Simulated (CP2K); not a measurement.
Pyrazole has these distinct N atoms: N3 (bonded to C and N) and N4 (bonded to C, N and H).

```xyz
9

C     0.1569    1.0024    0.1168
C     1.2270    0.0949   -0.0625
N     0.7963   -1.1686   -0.1966
N    -0.5493   -1.0658   -0.1031
C    -0.9829    0.2136    0.0863
H     0.2054    2.0763    0.2508
H     2.2926    0.2983   -0.0997
H    -1.1105   -1.9061   -0.1755
H    -2.0354    0.4551    0.1836
```

Their partial N K spectra (CP2K XAS_TDP, all-electron GAPW, PBEh(45%), aug-cc-pVDZ, TDA, GW2X-corrected core level, no relativity) are given in random order, each times the number of alike atoms.

Gaussian full width 0.5 eV, oscillator strength per eV, alike atoms added, rows of zeros left out:

| E (eV) | curve 1 | curve 2 |
| --- | --- | --- |
| 400.50 | 0.006 | 0.000 |
| 400.75 | 0.046 | 0.000 |
| 401.00 | 0.095 | 0.000 |
| 401.25 | 0.049 | 0.000 |
| 401.50 | 0.006 | 0.000 |
| 402.50 | 0.000 | 0.002 |
| 402.75 | 0.000 | 0.022 |
| 403.00 | 0.000 | 0.064 |
| 403.25 | 0.000 | 0.045 |
| 403.50 | 0.000 | 0.008 |
| 403.75 | 0.001 | 0.000 |
| 404.00 | 0.004 | 0.000 |
| 404.25 | 0.008 | 0.006 |
| 404.50 | 0.004 | 0.024 |
| 404.75 | 0.004 | 0.025 |
| 405.00 | 0.014 | 0.006 |
| 405.25 | 0.020 | 0.000 |
| 405.50 | 0.025 | 0.000 |
| 405.75 | 0.018 | 0.000 |
| 406.00 | 0.017 | 0.001 |
| 406.25 | 0.030 | 0.002 |
| 406.50 | 0.041 | 0.003 |
| 406.75 | 0.026 | 0.004 |
| 407.00 | 0.007 | 0.012 |
| 407.25 | 0.009 | 0.020 |
| 407.50 | 0.011 | 0.019 |
| 407.75 | 0.008 | 0.035 |
| 408.00 | 0.007 | 0.057 |
| 408.25 | 0.007 | 0.048 |
| 408.50 | 0.010 | 0.021 |
| 408.75 | 0.021 | 0.013 |
| 409.00 | 0.026 | 0.014 |
| 409.25 | 0.019 | 0.019 |
| 409.50 | 0.011 | 0.016 |
| 409.75 | 0.004 | 0.011 |
| 410.00 | 0.006 | 0.022 |
| 410.25 | 0.009 | 0.026 |
| 410.50 | 0.005 | 0.011 |
| 410.75 | 0.002 | 0.004 |
| 411.00 | 0.000 | 0.003 |
| 411.25 | 0.002 | 0.006 |
| 411.50 | 0.010 | 0.012 |
| 411.75 | 0.018 | 0.009 |

**Question.** Which curve belongs to which atom?

Curve 1: N3 (bonded to C and N), leading line at 401.00 eV (f = 0.051 an atom), ionisation energy 405.96 eV, term value 4.96 eV. Curve 2: N4 (bonded to C, N and H), leading line at 403.06 eV (f = 0.035 an atom), ionisation energy 407.38 eV, term value 4.32 eV. The leading line of an atom is its first one with 35 % of the strongest within 2.5 eV of its lowest line over the strength cut. A line lies at the core ionisation energy, which rises as an atom loses charge to its neighbours or to a π system, less the term value, which is large for a low π* or σ* orbital with weight on that atom.

Cost of the run (CP2K, core-level spectrum, PBEh(45%), all-electron, C3H4N2, 9 atoms, basis aug-cc-pVDZ): 12 s of wall time on 4 threads of Arm Neoverse V2, shared host.

[Banner, clock and machine lines of the logs are left out without a mark of their own.]

[Logs are printed without paths, hosts, clocks, repeated set-up lines and the standing remarks that a program may print on its own settings, such as how far it seeks lower states.]

[Hosts, paths, dates, database ids (printed as entryN), source tags and the programs' standing remarks are cut or masked in the printed files.]
